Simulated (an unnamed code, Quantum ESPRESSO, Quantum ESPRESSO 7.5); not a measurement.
**Evanescent states of SrHfO3, cubic perovskite type, lattice constant set to 3.915 Å**

Wanted: the complex band structure of SrHfO3, cubic perovskite type, lattice constant set to 3.915 Å, as for a tunnel barrier.

Program: Quantum ESPRESSO 7.5. Level of theory: plane-wave DFT, LDA, JTH PAW pseudopotentials (cross-check by the unnamed code with PAW datasets). Results are calculated unless marked as measured.

The structure was built from a prototype and need not be the compound's stable phase.

## 1. Set-up

It takes space group Pm-3m (No. 221, cubic). The conventional cell has a = 3.915 Å, b = 3.915 Å, c = 3.915 Å, α = 90.00°, β = 90.00°, γ = 90.00°. Sr has 12 O at 2.77 Å nearest. O has 2 Hf at 1.96 Å and 4 Sr at 2.77 Å nearest. Nearest to Hf lie 6 O at 1.96 Å. Farther neighbours and most contacts between anions are not listed.

## 2. Self-consistent run

pwcond needs a cell whose third axis lies along the current and stands perpendicular to the other two.

scf.in reads:

```
&control
  prefix = 'scf'
  outdir = './out'
  pseudo_dir = './pseudo'
  calculation = 'scf'
  tprnfor = .true.
/
&system
  ibrav = 0
  nat = 5
  ntyp = 3
  ecutwfc = 45
  ecutrho = 360
  occupations = 'fixed'
  nbnd = 24
/
&electrons
  conv_thr = 1e-09
  mixing_beta = 0.6
  electron_maxstep = 120
/
ATOMIC_SPECIES
  Sr  87.6200  Sr.LDA_PW-JTH.UPF
  O   15.9990  O.LDA_PW-JTH.UPF
  Hf  178.4900  Hf.LDA_PW-JTH.UPF
CELL_PARAMETERS angstrom
  3.91500000000000 0.00000000000000 0.00000000000000
  0.00000000000000 3.91500000000000 0.00000000000000
  0.00000000000000 0.00000000000000 3.91500000000000
ATOMIC_POSITIONS crystal
  Sr  0.000000000000 0.000000000000 0.000000000000
  O   0.500000000000 0.500000000000 0.000000000000
  Hf  0.500000000000 0.500000000000 0.500000000000
  O   0.500000000000 0.000000000000 0.500000000000
  O   0.000000000000 0.500000000000 0.500000000000
K_POINTS automatic
  6 6 6 0 0 0
```

Started as:

```
OMP_NUM_THREADS=1 mpirun -n 2 pw.x -nk 2 -in scf.in > scf.out
```

What it wrote:

```text
Program PWSCF v.7.5 starts
[citation notice left out]

     Parallel version (MPI & OpenMP), running on       2 processor cores
     Number of MPI processes:                 2
     Threads/MPI process:                     1

     MPI processes distributed on     1 nodes
[...]
Current dimensions of program PWSCF are:
     Max number of different atomic species (ntypx) = 10
     Max number of k-points (npk) =  40000
     Max angular momentum in pseudopotentials (lmaxx) =  4
     file Sr.LDA_PW-JTH.UPF: wavefunction(s)  5S 0P 4D 0D renormalized
     file O.LDA_PW-JTH.UPF: wavefunction(s)  0S 2P 0P renormalized
     file Hf.LDA_PW-JTH.UPF: wavefunction(s)  5S 5P 6P 5D 0D renormalized
     Message from routine setup:
     using ibrav=0 with symmetry is DISCOURAGED, use correct ibrav instead

     K-points division:     npool     =       2
     Subspace diagonalization in iterative solution of the eigenvalue problem:
     a serial algorithm will be used

     G-vector sticks info
     --------------------
     sticks:   dense  smooth     PW     G-vecs:    dense   smooth      PW
     Sum        1565     777    241                46753    16519    2801

     Using Slab Decomposition

     bravais-lattice index     =            0
     lattice parameter (alat)  =       7.3983  a.u.
     unit-cell volume          =     404.9411 (a.u.)^3
     number of atoms/cell      =            5
     number of atomic types    =            3
     number of electrons       =        40.00
     number of Kohn-Sham states=           24
     kinetic-energy cutoff     =      45.0000  Ry
     charge density cutoff     =     360.0000  Ry
     scf convergence threshold =      1.0E-09
     mixing beta               =       0.6000
     number of iterations used =            8  plain     mixing
     Exchange-correlation= SLA PW NOGX NOGC
                           (   1   4   0   0   0   0   0)

     celldm(1)=   7.398278  celldm(2)=   0.000000  celldm(3)=   0.000000
     celldm(4)=   0.000000  celldm(5)=   0.000000  celldm(6)=   0.000000

     crystal axes: (cart. coord. in units of alat)
               a(1) = (   1.000000   0.000000   0.000000 )
               a(2) = (   0.000000   1.000000   0.000000 )
               a(3) = (   0.000000   0.000000   1.000000 )

     reciprocal axes: (cart. coord. in units 2 pi/alat)
               b(1) = (  1.000000  0.000000  0.000000 )
               b(2) = (  0.000000  1.000000  0.000000 )
               b(3) = (  0.000000  0.000000  1.000000 )

     PseudoPot. # 1 for Sr read from file:
     ./pseudo/Sr.LDA_PW-JTH.UPF
     Pseudo is Projector augmented-wave + core cor, Zval = 10.0
     Generated using ATOMPAW code
     Shape of augmentation charge: SINC**2
     Using radial grid of 1068 points,  6 beta functions with:
                l(1) =   0
                l(2) =   0
                l(3) =   1
                l(4) =   1
                l(5) =   2
                l(6) =   2
     Q(r) pseudized with 0 coefficients

     PseudoPot. # 2 for O  read from file:
     ./pseudo/O.LDA_PW-JTH.UPF
     Pseudo is Projector augmented-wave + core cor, Zval =  6.0
     Generated using ATOMPAW code
     Shape of augmentation charge: SINC**2
     Using radial grid of  943 points,  4 beta functions with:
                l(1) =   0
                l(2) =   0
                l(3) =   1
                l(4) =   1
     Q(r) pseudized with 0 coefficients

     PseudoPot. # 3 for Hf read from file:
     ./pseudo/Hf.LDA_PW-JTH.UPF
     Pseudo is Projector augmented-wave + core cor, Zval = 12.0
     Generated using ATOMPAW code
     Shape of augmentation charge: SINC**2
     Using radial grid of 1119 points,  6 beta functions with:
                l(1) =   0
                l(2) =   0
                l(3) =   1
                l(4) =   1
                l(5) =   2
                l(6) =   2
     Q(r) pseudized with 0 coefficients

     atomic species   valence    mass     pseudopotential
     Sr               10.00    87.62000     Sr( 1.00)
     O                 6.00    15.99900     O ( 1.00)
     Hf               12.00   178.49000     Hf( 1.00)

     48 Sym. Ops., with inversion, found

   Cartesian axes

     site n.     atom                  positions (alat units)
         1        Sr     tau(   1) = (   0.0000000   0.0000000   0.0000000  )
         2        O      tau(   2) = (   0.5000000   0.5000000   0.0000000  )
         3        Hf     tau(   3) = (   0.5000000   0.5000000   0.5000000  )
         4        O      tau(   4) = (   0.5000000   0.0000000   0.5000000  )
         5        O      tau(   5) = (   0.0000000   0.5000000   0.5000000  )

     number of k points=    20
                       cart. coord. in units 2pi/alat
        k(    1) = (   0.0000000   0.0000000   0.0000000), wk =   0.0092593
        k(    2) = (   0.0000000   0.0000000   0.1666667), wk =   0.0555556
        k(    3) = (   0.0000000   0.0000000   0.3333333), wk =   0.0555556
        k(    4) = (   0.0000000   0.0000000  -0.5000000), wk =   0.0277778
        k(    5) = (   0.0000000   0.1666667   0.1666667), wk =   0.1111111
        k(    6) = (   0.0000000   0.1666667   0.3333333), wk =   0.2222222
        k(    7) = (   0.0000000   0.1666667  -0.5000000), wk =   0.1111111
        k(    8) = (   0.0000000   0.3333333   0.3333333), wk =   0.1111111
        k(    9) = (   0.0000000   0.3333333  -0.5000000), wk =   0.1111111
        k(   10) = (   0.0000000  -0.5000000  -0.5000000), wk =   0.0277778
[...]
k(   20) = (  -0.5000000  -0.5000000  -0.5000000), wk =   0.0092593

     Dense  grid:    46753 G-vectors     FFT dimensions: (  45,  45,  45)

     Smooth grid:    16519 G-vectors     FFT dimensions: (  32,  32,  32)

     Estimated max dynamical RAM per process >     112.30 MB

     Estimated total dynamical RAM >     213.19 MB

     Check: negative core charge=   -0.000002

     Initial potential from superposition of free atoms

     starting charge      39.9741, renormalised to      40.0000
     Starting wfcs are   60 randomized atomic wfcs
     Checking if some PAW data can be deallocated...

     total cpu time spent up to now is        1.4 secs

     per-process dynamical memory:    46.5 Mb

     Self-consistent Calculation

     iteration #  1     ecut=    45.00 Ry     beta= 0.60
     Davidson diagonalization with overlap
     ethr =  1.00E-02,  avg # of iterations =  2.0

     total cpu time spent up to now is        2.0 secs

     total energy              =   -1053.31676736 Ry
     estimated scf accuracy    <       1.58204501 Ry

     iteration #  2     ecut=    45.00 Ry     beta= 0.60
[...]
total energy              =   -1053.79432677 Ry
     estimated scf accuracy    <       1.18374116 Ry

     iteration #  3     ecut=    45.00 Ry     beta= 0.60
[...]
total energy              =   -1054.01397301 Ry
     estimated scf accuracy    <       0.00949058 Ry

     iteration #  4     ecut=    45.00 Ry     beta= 0.60
[...]
total energy              =   -1054.01737645 Ry
     estimated scf accuracy    <       0.00476781 Ry

     iteration #  5     ecut=    45.00 Ry     beta= 0.60
[...]
total energy              =   -1054.01844159 Ry
     estimated scf accuracy    <       0.00002411 Ry

     iteration #  6     ecut=    45.00 Ry     beta= 0.60
[...]
total energy              =   -1054.01845690 Ry
     estimated scf accuracy    <       0.00002063 Ry

     iteration #  7     ecut=    45.00 Ry     beta= 0.60
[...]
total energy              =   -1054.01845988 Ry
     estimated scf accuracy    <       0.00000054 Ry

     iteration #  8     ecut=    45.00 Ry     beta= 0.60
[...]
total energy              =   -1054.01846002 Ry
     estimated scf accuracy    <       0.00000125 Ry

     iteration #  9     ecut=    45.00 Ry     beta= 0.60
[...]
total energy              =   -1054.01846031 Ry
     estimated scf accuracy    <          7.4E-09 Ry

     iteration # 10     ecut=    45.00 Ry     beta= 0.60
[...]
total energy              =   -1054.01846031 Ry
     estimated scf accuracy    <          9.4E-09 Ry

     iteration # 11     ecut=    45.00 Ry     beta= 0.60
[...]
End of self-consistent calculation

          k = 0.0000 0.0000 0.0000 (  2103 PWs)   bands (ev):

   -47.5360 -21.4898 -16.6928 -16.6928 -16.6928  -6.0176  -5.2592  -5.2592
    -3.5244  -3.5244  -3.5244   9.1840   9.1840   9.1840   9.8811   9.8811
     9.8811  11.1443  11.1443  11.1443  14.9552  14.9552  14.9552  16.7898

          k = 0.0000 0.0000 0.1667 (  2052 PWs)   bands (ev):

   -47.5354 -21.4856 -16.7702 -16.6897 -16.6897  -6.0459  -5.2485  -5.0208
    -3.5165  -3.5165  -3.3410   8.7864   9.0686   9.0686   9.5599   9.5599
     9.6300  10.1066  11.0742  11.0742  15.1029  15.7735  15.7735  16.6236

          k = 0.0000 0.0000 0.3333 (  2040 PWs)   bands (ev):

   -47.5342 -21.4773 -16.9182 -16.6836 -16.6836  -6.2456  -5.2270  -4.2568
    -3.5008  -3.5008  -3.0312   7.4782   8.8124   8.8124   8.9243   9.0732
     9.0732   9.1980  11.0043  11.0043  15.4623  17.4762  17.4762  17.6533

          k = 0.0000 0.0000-0.5000 (  2088 PWs)   bands (ev):

   -47.5336 -21.4732 -16.9890 -16.6807 -16.6807  -6.3534  -5.2162  -3.7848
    -3.4930  -3.4930  -2.8954   6.6163   8.6169   8.6604   8.6604   8.8996
     8.8996   9.0073  10.9831  10.9831  15.6951  18.2219  18.2676  18.6319

          k = 0.0000 0.1667 0.1667 (  2063 PWs)   bands (ev):

   -47.5348 -21.4808 -16.7713 -16.7656 -16.6867  -5.9702  -5.0763  -5.0425
    -3.5067  -3.4273  -3.2663   8.2850   8.9440   9.0043   9.0056   9.2844
     9.8995   9.9897  10.3169  10.9794  15.8496  15.9559  16.0801  17.3535

          k = 0.0000 0.1667 0.3333 (  2050 PWs)   bands (ev):

   -47.5336 -21.4712 -16.9187 -16.7648 -16.6809  -6.0478  -5.0611  -4.4433
    -3.4870  -3.3138  -3.0499   7.4040   7.7841   8.6717   8.8086   8.8440
     9.2366   9.9545  10.1785  10.8865  16.2235  17.1808  17.5580  18.1132

[...]
highest occupied, lowest unoccupied level (ev):    11.1443   14.9552

!    total energy              =   -1054.01846031 Ry
     total all-electron energy =     -1054.018460 Ry
     estimated scf accuracy    <          5.6E-12 Ry

     The total energy is the sum of the following terms:
     one-electron contribution =     -41.72300026 Ry
     hartree contribution      =      47.66621384 Ry
     xc contribution           =     -60.31172196 Ry
     ewald contribution        =    -211.96399359 Ry
     one-center paw contrib.   =    -787.68595834 Ry

     convergence has been achieved in  11 iterations

     Forces acting on atoms (cartesian axes, Ry/au):

     atom    1 type  1   force =     0.00000000    0.00000000    0.00000000
     atom    2 type  2   force =     0.00000000    0.00000000    0.00000000
     atom    3 type  3   force =     0.00000000    0.00000000    0.00000000
     atom    4 type  2   force =     0.00000000    0.00000000    0.00000000
     atom    5 type  2   force =     0.00000000    0.00000000    0.00000000

     Total force =     0.000000     Total SCF correction =     0.000000

[...]
=------------------------------------------------------------------------------=
   JOB DONE.
=------------------------------------------------------------------------------=
```

Run time: 9.4 s. Hardware: 2 MPI ranks of Intel Xeon 6975P-C (Granite Rapids), shared host; peak memory 0.21 GiB.

Read from the output:

- free energy: -14340.6517 eV
- valence top, on the run's zero: 11.14 eV
- conduction bottom, on the run's zero: 14.96 eV
- gap by band count: 3.811 eV

The program's own clock; routines nest. Time by routine:

| routine | wall time (s) | calls |
| --- | --- | --- |
| PWSCF | 8.75 | 1 |
| electrons | 7.1 | 1 |
| c_bands | 3.33 | 11 |
| cegterg | 3.01 | 110 |
| h_psi | 2.26 | 504 |
| sum_band | 1.97 | 11 |
| vloc_psi | 1.84 | 504 |
| fftw | 1.81 | 18208 |
| newd | 1.32 | 12 |
| init_run | 1.28 | 1 |
| PAW_pot | 0.54 | 12 |
| hinit0 | 0.47 | 1 |
| wfcinit | 0.41 | 1 |
| calbec | 0.31 | 654 |

The run needed 11 iterations to bring the estimated error under 1e-09 Ry.

[end of part 1 of 4]

[Logs are printed without paths, hosts, clocks, repeated set-up lines and the standing remarks that a program may print on its own settings, such as how far it seeks lower states.]

[Hosts, paths, dates, database ids (printed as entryN), source tags and the programs' standing remarks are cut or masked in the printed files.]

[Maps of the electrostatic potential energy from the unnamed code leave out the sawtooth potential of an applied field or a dipole correction, so their vacuum need not be flat; planar profiles and work functions include it.]
